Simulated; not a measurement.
# How fast states decay through LuScGa2O6

A new crystal, LuScGa2O6: structure, gap and complex bands. It is built by putting Ga for B in the LuScB2O6 structure of space group R-3, with the volume rescaled by atomic radii. The parent structure comes from the Materials Project.

Program: an electronic-structure code. Level of theory: PBE DFT, plane waves, PAW files, in the first sound run; inputs show where later runs differ. Results are calculated unless marked as measured.

The structure was built from a prototype and need not be the compound's stable phase.

## Step 1: The structure

The structure is trigonal, space group R-3 (No. 148). The conventional cell has a = 5.084 Å, b = 5.084 Å, c = 16.562 Å, α = 90.00°, β = 90.00°, γ = 120.00°. Nearest to Lu lie 6 O at 2.34 Å. Sc has 6 O at 2.24 Å nearest. Nearest to Ga lie 3 O at 1.45 Å. O has 1 Ga at 1.45 Å and 1 Sc at 2.24 Å and 1 Lu at 2.34 Å nearest. It derives from LuScB2O6. Ga for B in the LuScB2O6 structure of space group R-3. Farther neighbours and most contacts between anions are not listed.

## Step 2: Relaxing the new crystal

The substituted atoms don't fit the parent's cell, so cell and atoms relax together. A small smearing keeps the run stable in case the gap closes on the way.

Contents of input.yaml:

```yaml
crystal:
  lattice:
    - [2.5418491471, 1.4675372893, 5.5207829196]
    - [-2.5418491471, 1.4675372893, 5.5207829196]
    - [0.0, -2.9350745787, 5.5207829196]
  atoms:
    - { symbol: Lu, position: [0.5, 0.5, 0.5] }
    - { symbol: Sc, position: [0.0, 0.0, 0.0] }
    - { symbol: Ga, position: [0.746713, 0.746713, 0.746713] }
    - { symbol: Ga, position: [0.253287, 0.253287, 0.253287] }
    - { symbol: O, position: [0.759458, 0.027752, 0.456822] }
    - { symbol: O, position: [0.027752, 0.456822, 0.759458] }
    - { symbol: O, position: [0.456822, 0.759458, 0.027752] }
    - { symbol: O, position: [0.972248, 0.543178, 0.240542] }
    - { symbol: O, position: [0.543178, 0.240542, 0.972248] }
    - { symbol: O, position: [0.240542, 0.972248, 0.543178] }
kpoints:
  mp_grid: { grid: [6, 6, 6] }
scf:
  occupations: { method: gaussian, width: 0.03 }
hamiltonian:
  xc: pbe
output:
  forces: true
  stress: true
relax:
  f_tol: 0.02
  max_steps: 60
  cell: {}
```

Started as:

```sh
$ dft run input.yaml --threads 2 --pin off --max-ram 4096MiB --backend cpu --events-out ev --progress --plain --runs-dir out
```

Numbers of over 12 decimals in the logs are rounded to 6 here.

The log of the run:

```text
Engine: dft, aarch64-unknown-linux-gnu
Pseudopotentials: kind: paw
Pseudopotential: Lu, paw, valence charge 25, recommended cutoff 420 eV (normal), Lu.paw
Pseudopotential: Sc, paw, valence charge 11, recommended cutoff 420 eV (normal), Sc.paw
Pseudopotential: Ga, paw, valence charge 13, recommended cutoff 420 eV (normal), Ga.paw
Pseudopotential: O, paw, valence charge 6, recommended cutoff 420 eV (normal), O.paw
Functional definition: PBE
  parameter kappa = 0.804
  parameter beta = 0.066725
  exchange = pbe_x(kappa = kappa, mu = beta*pi^2/3)
  correlation = pbe_c(beta = beta)
Crystal: 10 atoms, lattice volume = 123.564 Å³
Basis set: ecut = 420 eV, 2443 PW (Γ), exchange–correlation on 90×90×90 points (8 copies of the dense FFT grid, shifted against one another)
Bands: 59, of which v1, the nominal top of the filled ones, is band 49 counted from 1 (48 counted from 0)
Symmetry: 6 space group operations
Space group: R-3 (ITA 148), of the structure as read, at distance tolerance 5.0e-5 Å
k-points: 40 of 216
Non-local potential: Lu, projectors of the file, l = 0: 3, l = 1: 2, l = 2: 2, l = 3: 3
Non-local potential: Sc, projectors of the file, l = 0: 3, l = 1: 2, l = 2: 3, l = 3: 1
Non-local potential: Ga, projectors of the file, l = 0: 2, l = 1: 2, l = 2: 3, l = 3: 1
Non-local potential: O, projectors of the file, l = 0: 2, l = 1: 2, l = 2: 1
PAW form: soft (Blöchl's): semilocal exchange-correlation on the pseudo side does not see the compensation charge
PAW one-centre angular grid: Lu, 590 points (default); XC on 64 Gauss nodes
PAW one-centre angular grid: Sc, 590 points (default); XC on 64 Gauss nodes
PAW one-centre angular grid: Ga, 590 points (default); XC on 64 Gauss nodes
PAW one-centre angular grid: O, 110 points (default); XC on 64 Gauss nodes
Initial density: superposition of atomic densities (neutral atoms: chi_scale 0, normalization atom), corrected by the library's trained network
Initial wavefunctions: pseudopotential atomic-orbital guess
Functional: x = pbe(κ = 0.804, μ = 0.219515), c = pbe(β = 0.066725)
SCF iter   1: F=—  HF=-27832.169574 eV  |F-HF|=—  |Δ(HF+E_count)|=         —  Δρ=5.02e-3  dr2=3.54e-2  ethr=1.77e-3  ⟨swp⟩=6.6  Hψ=10503  notcnv=0  defer=9
preconditioner: auto → Resta (q_TF=auto, 2.625 Å⁻¹)  ε∞=5.4  [insulator: Δε(μ)=3.526 eV  Ē_g=15.358 eV  σ=0.030 eV  W_gap=1.00  n_scr=34 (ndim 8)  ℏωp=32.4 eV  f_vac=0.032  D(μ)=0.00/eV (n_scr^D=0)  ε∞_Penn≈5.4]
SCF iter   2: F=—  HF=-27832.155284 eV  |F-HF|=—  |Δ(HF+E_count)|=   1.43e-2  Δρ=2.21e-3  dr2=5.96e-3  ethr=3.61e-5  ⟨swp⟩=3.6  Hψ=5390  notcnv=0  defer=49
SCF iter   3: F=—  HF=-27832.154144 eV  |F-HF|=—  |Δ(HF+E_count)|=   1.14e-3  Δρ=8.50e-4  dr2=9.39e-4  ethr=6.08e-6  ⟨swp⟩=2.0  Hψ=4042  notcnv=0  defer=49
SCF iter   4: F=—  HF=-27832.154032 eV  |F-HF|=—  |Δ(HF+E_count)|=   1.11e-4  Δρ=4.54e-4  dr2=1.94e-4  ethr=9.58e-7  ⟨swp⟩=3.0  Hψ=5091  notcnv=0  defer=49
SCF iter   5: F=—  HF=-27832.153977 eV  |F-HF|=—  |Δ(HF+E_count)|=   5.58e-5  Δρ=2.48e-4  dr2=5.21e-5  ethr=1.98e-7  ⟨swp⟩=3.0  Hψ=4928  notcnv=0  defer=49
SCF iter   6: F=—  HF=-27832.153906 eV  |F-HF|=—  |Δ(HF+E_count)|=   7.04e-5  Δρ=6.82e-5  dr2=5.57e-6  ethr=5.32e-8  ⟨swp⟩=2.0  Hψ=3875  notcnv=0  defer=49
SCF iter   7: F=—  HF=-27832.153909 eV  |F-HF|=—  |Δ(HF+E_count)|=   3.17e-6  Δρ=2.53e-5  dr2=6.62e-7  ethr=5.68e-9  ⟨swp⟩=2.2  Hψ=4208  notcnv=0  defer=49
SCF iter   8: F=—  HF=-27832.153909 eV  |F-HF|=—  |Δ(HF+E_count)|=   9.09e-8  Δρ=1.35e-5  dr2=1.41e-7  ethr=6.75e-10  ⟨swp⟩=3.1  Hψ=4601  notcnv=0  defer=49
SCF iter   9: F=-27832.153910 eV  HF=-27832.153910 eV  |F-HF|=7.68e-9  |Δ(HF+E_count)|=   1.56e-7  Δρ=4.34e-6  dr2=2.19e-8  ethr=1.02e-10  ⟨swp⟩=5.9  Hψ=11568  notcnv=0
SCF 1 converged in 9 iterations: F = -27832.153910 eV  dr2 = 2.19e-8
  greatest PAW one-centre occupation: 0.998 electrons in one spin orbital (limit 2), on the Sc atom at site 1 (counted from 0), in its partial waves of l = 0
relax step   1: F+E_penalty+E_count = -27832.15390956 eV  Δ(F+E_penalty+E_count) = +0.000e0 eV  max|allowed force component| = 2.254e1 eV/Å  Δτ_max = 0.0000 Å  P = +74.588 GPa  Ω = 123.564 Å³  (9 SCF iters, dr2 threshold 1.00e-7 eV, accepted)
Crystal: 10 atoms, lattice volume = 121.436 Å³
Basis set: ecut = 420 eV, 2351 PW (Γ), exchange–correlation on 90×90×90 points (8 copies of the dense FFT grid, shifted against one another)
Initial density: handed on by an earlier stage of this run
Initial wavefunctions: those handed on with the density
iter 1 solved again at ethr=9.08e-4 eV; its pass at ethr=3.10e-3 eV (dr2=8.90e-1 eV) is discarded
SCF iter   1: F=—  HF=-27846.086583 eV  |F-HF|=—  |Δ(HF+E_count)|=         —  Δρ=2.96e-2  dr2=8.91e-1  ethr=9.08e-4  ⟨swp⟩=1.9  Hψ=16867  notcnv=0
preconditioner: auto → Resta (q_TF=auto, 2.633 Å⁻¹)  ε∞=5.6  [insulator: Δε(μ)=3.843 eV  Ē_g=15.233 eV  σ=0.030 eV  W_gap=1.00  n_scr=34 (ndim 8)  ℏωp=32.7 eV  f_vac=0.005  D(μ)=0.00/eV (n_scr^D=0)  ε∞_Penn≈5.6]
SCF iter   2: F=—  HF=-27845.841879 eV  |F-HF|=—  |Δ(HF+E_count)|=   2.45e-1  Δρ=1.25e-2  dr2=1.08e-1  ethr=9.08e-4  ⟨swp⟩=4.2  Hψ=5184  notcnv=0  defer=3
SCF iter   3: F=—  HF=-27845.813452 eV  |F-HF|=—  |Δ(HF+E_count)|=   2.84e-2  Δρ=5.22e-3  dr2=2.78e-2  ethr=1.10e-4  ⟨swp⟩=4.3  Hψ=5747  notcnv=0  defer=153
SCF iter   4: F=—  HF=-27845.814896 eV  |F-HF|=—  |Δ(HF+E_count)|=   1.44e-3  Δρ=2.42e-3  dr2=6.06e-3  ethr=2.83e-5  ⟨swp⟩=4.0  Hψ=7263  notcnv=0  defer=153
SCF iter   5: F=—  HF=-27845.805511 eV  |F-HF|=—  |Δ(HF+E_count)|=   9.39e-3  Δρ=9.64e-4  dr2=8.21e-4  ethr=6.18e-6  ⟨swp⟩=4.0  Hψ=7142  notcnv=0  defer=154
SCF iter   6: F=—  HF=-27845.805499 eV  |F-HF|=—  |Δ(HF+E_count)|=   1.18e-5  Δρ=2.82e-4  dr2=1.13e-4  ethr=8.38e-7  ⟨swp⟩=3.3  Hψ=5628  notcnv=0  defer=154
SCF iter   7: F=—  HF=-27845.805478 eV  |F-HF|=—  |Δ(HF+E_count)|=   2.15e-5  Δρ=6.35e-5  dr2=4.69e-6  ethr=1.15e-7  ⟨swp⟩=3.1  Hψ=5066  notcnv=0  defer=154
SCF iter   8: F=—  HF=-27845.805483 eV  |F-HF|=—  |Δ(HF+E_count)|=   5.67e-6  Δρ=6.59e-5  dr2=3.02e-6  ethr=1.02e-9  ⟨swp⟩=8.9  Hψ=16836  notcnv=0
SCF iter   9: F=-27845.805481 eV  HF=-27845.805482 eV  |F-HF|=2.85e-7  |Δ(HF+E_count)|=   1.43e-6  Δρ=1.25e-5  dr2=2.47e-7  ethr=1.02e-9  ⟨swp⟩=5.9  Hψ=16519  notcnv=0
SCF 2 converged in 9 iterations: F = -27845.805481 eV  dr2 = 2.47e-7
relax step   2: F+E_penalty+E_count = -27845.80548146 eV  Δ(F+E_penalty+E_count) = -1.365e1 eV  max|allowed force component| = 7.605e0 eV/Å  Δτ_max = 0.1334 Å  P = +30.546 GPa  Ω = 121.436 Å³  energy of the carried Pulay correction = +8.547e-3 eV  (9 SCF iters, dr2 threshold 1.00e-6 eV, accepted)
[...]
relax step   8: F+E_penalty+E_count = -27849.92419901 eV  Δ(F+E_penalty+E_count) = -1.450e-1 eV  max|allowed force component| = 2.884e-1 eV/Å  Δτ_max = 0.1953 Å  P = +0.307 GPa  Ω = 124.675 Å³  energy of the carried Pulay correction = -4.407e-3 eV  (9 SCF iters, dr2 threshold 1.00e-6 eV, accepted)
relax step   9: F+E_penalty+E_count = -27850.10077120 eV  Δ(F+E_penalty+E_count) = -1.766e-1 eV  max|allowed force component| = 2.167e-1 eV/Å  Δτ_max = 0.1932 Å  P = +0.503 GPa  Ω = 124.220 Å³  energy of the carried Pulay correction = -2.605e-3 eV  (8 SCF iters, dr2 threshold 1.00e-6 eV, accepted)
relax step  10: F+E_penalty+E_count = -27850.16099909 eV  Δ(F+E_penalty+E_count) = -6.023e-2 eV  max|allowed force component| = 2.726e-1 eV/Å  Δτ_max = 0.1952 Å  P = +1.483 GPa  Ω = 124.747 Å³  energy of the carried Pulay correction = -4.688e-3 eV  (9 SCF iters, dr2 threshold 1.00e-6 eV, accepted)
relax step  11: F+E_penalty+E_count = -27850.18096961 eV  Δ(F+E_penalty+E_count) = -1.997e-2 eV  max|allowed force component| = 3.726e-2 eV/Å  Δτ_max = 0.0602 Å  P = -0.055 GPa  Ω = 125.575 Å³  energy of the carried Pulay correction = -7.944e-3 eV  (7 SCF iters, dr2 threshold 1.00e-6 eV, accepted)
relax step  12: F+E_penalty+E_count = -27850.18175881 eV  Δ(F+E_penalty+E_count) = -7.892e-4 eV  max|allowed force component| = 3.665e-2 eV/Å  Δτ_max = 0.0072 Å  P = -0.098 GPa  Ω = 125.472 Å³  energy of the carried Pulay correction = -7.541e-3 eV  (6 SCF iters, dr2 threshold 4.54e-7 eV, accepted)
relax step  13: F+E_penalty+E_count = -27850.18219019 eV  Δ(F+E_penalty+E_count) = -4.314e-4 eV  max|allowed force component| = 9.899e-3 eV/Å  Δτ_max = 0.0027 Å  P = +0.059 GPa  Ω = 125.428 Å³  energy of the carried Pulay correction = -7.368e-3 eV  (6 SCF iters, dr2 threshold 8.39e-8 eV, accepted)
relax step  14: F+E_penalty+E_count = -27850.18179325 eV  Δ(F+E_penalty+E_count) = +3.969e-4 eV  max|allowed force component| = 9.206e-3 eV/Å  Δτ_max = 0.0014 Å  P = -0.070 GPa  Ω = 125.527 Å³  energy of the carried Pulay correction = -7.756e-3 eV  (6 SCF iters, dr2 threshold 9.76e-9 eV, rejected (line search))
relax step  15: F+E_penalty+E_count = -27850.18206534 eV  Δ(F+E_penalty+E_count) = +1.249e-4 eV  max|allowed force component| = 5.496e-5 eV/Å  Δτ_max = 0.0006 Å  P = +0.001 GPa  Ω = 125.467 Å³  energy of the carried Pulay correction = -7.519e-3 eV  (9 SCF iters, accepted)
relax step  16: F+E_penalty+E_count = -27850.20391351 eV  Δ(F+E_penalty+E_count) = -2.185e-2 eV  max|allowed force component| = 3.002e-3 eV/Å  Δτ_max = 0.0000 Å  P = +0.265 GPa  Ω = 125.467 Å³  stress off target by 4.78e-1 GPa  SCF on the basis re-selected at this cell (its energy is not comparable with the rows above)  (9 SCF iters)
relax step  17: F+E_penalty+E_count = -27850.20382736 eV  Δ(F+E_penalty+E_count) = +8.616e-5 eV  max|allowed force component| = 1.102e-2 eV/Å  Δτ_max = 0.0032 Å  P = -0.033 GPa  Ω = 125.653 Å³  energy of the carried Pulay correction = -7.134e-4 eV  (6 SCF iters, dr2 threshold 5.71e-7 eV, accepted)
relax step  18: F+E_penalty+E_count = -27850.20393978 eV  Δ(F+E_penalty+E_count) = -1.124e-4 eV  max|allowed force component| = 2.350e-3 eV/Å  Δτ_max = 0.0007 Å  P = -0.006 GPa  Ω = 125.638 Å³  energy of the carried Pulay correction = -6.606e-4 eV  (5 SCF iters, dr2 threshold 1.80e-8 eV, accepted)
iter 1 solved again at ethr=8.38e-8 eV; its pass at ethr=3.10e-3 eV (dr2=8.21e-5 eV) is discarded
SCF iter   1: F=—  HF=-27850.204056 eV  |F-HF|=—  |Δ(HF+E_count)|=         —  Δρ=1.65e-4  dr2=7.99e-7  ethr=8.38e-8  ⟨swp⟩=4.8  Hψ=20071  notcnv=0
SCF iter   2: F=—  HF=-27850.204575 eV  |F-HF|=—  |Δ(HF+E_count)|=   5.18e-4  Δρ=8.33e-5  dr2=2.07e-7  ethr=8.15e-10  ⟨swp⟩=2.2  Hψ=4379  notcnv=0
SCF iter   3: F=—  HF=-27850.204763 eV  |F-HF|=—  |Δ(HF+E_count)|=   1.88e-4  Δρ=6.12e-6  dr2=1.86e-8  ethr=2.12e-10  ⟨swp⟩=2.0  Hψ=3639  notcnv=0
SCF iter   4: F=—  HF=-27850.204763 eV  |F-HF|=—  |Δ(HF+E_count)|=   4.66e-7  Δρ=5.65e-7  dr2=2.49e-10  ethr=1.89e-11  ⟨swp⟩=2.0  Hψ=4182  notcnv=0
SCF iter   5: F=-27850.204763 eV  HF=-27850.204763 eV  |F-HF|=1.64e-10  |Δ(HF+E_count)|=  6.48e-10  Δρ=2.06e-7  dr2=5.15e-11  ethr=1.00e-12  ⟨swp⟩=6.1  Hψ=12032  notcnv=0
SCF 19 converged in 5 iterations: F = -27850.204763 eV  dr2 = 5.15e-11
relax step  19: F+E_penalty+E_count = -27850.20476346 eV  Δ(F+E_penalty+E_count) = -8.237e-4 eV  max|allowed force component| = 2.251e-3 eV/Å  Δτ_max = 0.0000 Å  P = -0.005 GPa  Ω = 125.638 Å³  stress off target by 1.98e-2 GPa  SCF on the basis re-selected at this cell (its energy is not comparable with the rows above)  (5 SCF iters)
basis re-selected at this cell: Δ(F+E_penalty+E_count) = -8.237e-4 eV, ΔP = +0.001 GPa vs the last step (what re-selecting the basis moved, of the pressure what is left beyond the Pulay correction that the steps carried, after the strain that the cell walked since its last selection, with what the two solves' SCF thresholds leave and, on support functions, any second-order correction that the steps lacked; it is no m [...]
SCF converged after 5 iterations
Free energy (F): -27850.204763 eV
Harris-Foulkes:  -27850.204763 eV  (|F-HF|=1.64e-10)
Internal energy: -27850.204763 eV  (E = F + TS)
E sigma→0 (E₀):  -27850.204763 eV
Fermi energy:    9.694153 eV
--- Per-component energies (eV) ---
  E_band       = -263.986304
  E_kinetic    = 1966.262307
  E_local      = -14317.427341  (includes V_loc(G=0)·N_el)
  E_nonlocal   = 1808.868569
  E_hartree    = 6088.483316
  E_xc         = -903.683622
  E_vxc        = -1069.672978  (∫ρ·V_xc dr)
  E_paw        = -13273.126632  (= ΣΔE_a)
  E_vpaw       = -828.998414  (= ΣTr[D̂ρ^β])
  E_aug_tail   = 0.014516  (compensation charges beyond the density's cutoff)
  E_ewald      = -9219.595877
  E_smearing   = -0.000000  (= −TS)
  E_closure    = -0.000000  (closes the sum)
  Σ components = -27850.204763   (vs F -27850.204763, Δ=0.00e0)
--- Forces (eV/Å), atoms counted from 1 ---
  atom   1  Lu    -0.00000000     0.00000000     0.00000000
  atom   2  Sc     0.00000000     0.00000000     0.00000000
  atom   3  Ga     0.00000000    -0.00000000     0.00225149
  atom   4  Ga    -0.00000000     0.00000000    -0.00225149
  atom   5  O     -0.00061687     0.00022859     0.00100563
  atom   6  O      0.00050640     0.00041993     0.00100563
  atom   7  O      0.00011047    -0.00064852     0.00100563
  atom   8  O     -0.00050640    -0.00041993    -0.00100563
  atom   9  O     -0.00011047     0.00064852    -0.00100563
  atom  10  O      0.00061687    -0.00022859    -0.00100563
  max |Σ_I F_I| component: 3.47e-18 eV/Å
--- Stress (GPa, compression-positive) ---
        0.003002       0.000000      -0.000000
       -0.000000       0.003002       0.000000
       -0.000000       0.000000      -0.019833
  P = ⅓ Tr σ = -0.0046 GPa (-0.046 kbar)
--- Relaxed structure (17 steps of the walk, 16 accepted, 2 SCFs on fresh bases) ---
  F+E_penalty+E_count = -27850.20476346 eV   max|allowed force component| = 2.251e-3 eV/Å   (the final SCF, on the basis selected at the relaxed cell)
  cell:  # Å, volume = 125.6383 Å³
    - [2.628203, 1.517394, 5.250654]
    - [-2.628203, 1.517394, 5.250654]
    - [3.2796671214623402e-18, -3.034788, 5.250654]
  atoms:
    - { symbol: Lu, position: [0.500000, 0.500000, 0.500000] }
    - { symbol: Sc, position: [6.654407603992067e-19, -1.6524729727455448e-19, -1.8671297620278864e-19] }
    - { symbol: Ga, position: [0.690926, 0.690926, 0.690926] }
    - { symbol: Ga, position: [0.309074, 0.309074, 0.309074] }
    - { symbol: O, position: [0.712551, 0.087679, 0.407293] }
    - { symbol: O, position: [0.087679, 0.407293, 0.712551] }
    - { symbol: O, position: [0.407293, 0.712551, 0.087679] }
    - { symbol: O, position: [0.912321, 0.592707, 0.287449] }
    - { symbol: O, position: [0.592707, 0.287449, 0.912321] }
    - { symbol: O, position: [0.287449, 0.912321, 0.592706774696] }
```

Run time: 2.8 min. Hardware: 2 threads of Arm Neoverse V2, shared host; peak memory 0.64 GiB; 5.6 min of CPU time.

Step by step:

```csv
step,energy less that of the first step (eV),largest force component (eV/Å),pressure (GPa),volume (Å³)
1,0.0000,22.5373,74.59,123.56
2,-13.6516,7.6048,30.55,121.44
3,-16.4694,3.3818,11.95,123.42
4,-17.3742,0.6261,2.42,127.31
5,-17.5005,0.1799,-1.12,127.48
6,-17.5262,0.1192,-0.53,126.83
7,-17.6253,0.2227,0.49,125.52
8,-17.7703,0.2884,0.31,124.68
9,-17.9469,0.2167,0.50,124.22
10,-18.0071,0.2726,1.48,124.75
11,-18.0271,0.0373,-0.06,125.57
12,-18.0278,0.0366,-0.10,125.47
13,-18.0283,0.0099,0.06,125.43
14,-18.0279,0.0092,-0.07,125.53
15,-18.0282,0.0001,0.00,125.47
16*,-18.0500,0.0030,0.26,125.47
17,-18.0499,0.0110,-0.03,125.65
18,-18.0500,0.0024,-0.01,125.64
19*,-18.0509,0.0023,0.00,125.64
```

Relaxation steps marked * repeat the geometry before them on a plane-wave basis chosen anew for their cell, so energy and pressure can jump there. Relaxation step 14 was tried and not accepted.

Forces are held to the 6 operations that the run works with; a distortion that breaks them can't arise in this run.

```csv
"conventional cell, symmetrised",before,after,change
a (Å),5.084,5.256,+3.4 %
b (Å),5.084,5.256,+3.4 %
c (Å),16.562,15.752,-4.9 %
volume (Å³/atom),12.36,12.56,+1.7 %
```

The atoms that moved most (Å, as changes of fractional coordinates times the final cell):

```csv
atom,dx,dy,dz,length
Ga3,0.000,0.000,-0.879,0.879
Ga4,0.000,0.000,0.879,0.879
O9,0.007,0.328,0.192,0.380
O6,0.288,0.158,-0.192,0.380
O7,-0.007,-0.328,-0.192,0.380
O8,-0.288,-0.158,0.192,0.380
O10,0.281,-0.170,0.192,0.380
O5,-0.281,0.170,-0.192,0.380
```

Numbers from this step:

| Property | Result |
| --- | --- |
| free energy | -27850.2048 eV |
| Fermi energy | 9.694 eV |
| pressure | -0.004609 GPa |

The largest force component on a free atom ends at 0.0023 eV/Å.

(Part 1 of 3 ends here.)

[Logs are printed without paths, hosts, clocks, repeated set-up lines and the standing remarks that a program may print on its own settings, such as how far it seeks lower states.]

[Hosts, paths, dates, database ids (printed as entryN), source tags and the programs' standing remarks are cut or masked in the printed files.]

[New means built here by substitution; the compound itself may be known and measured.]
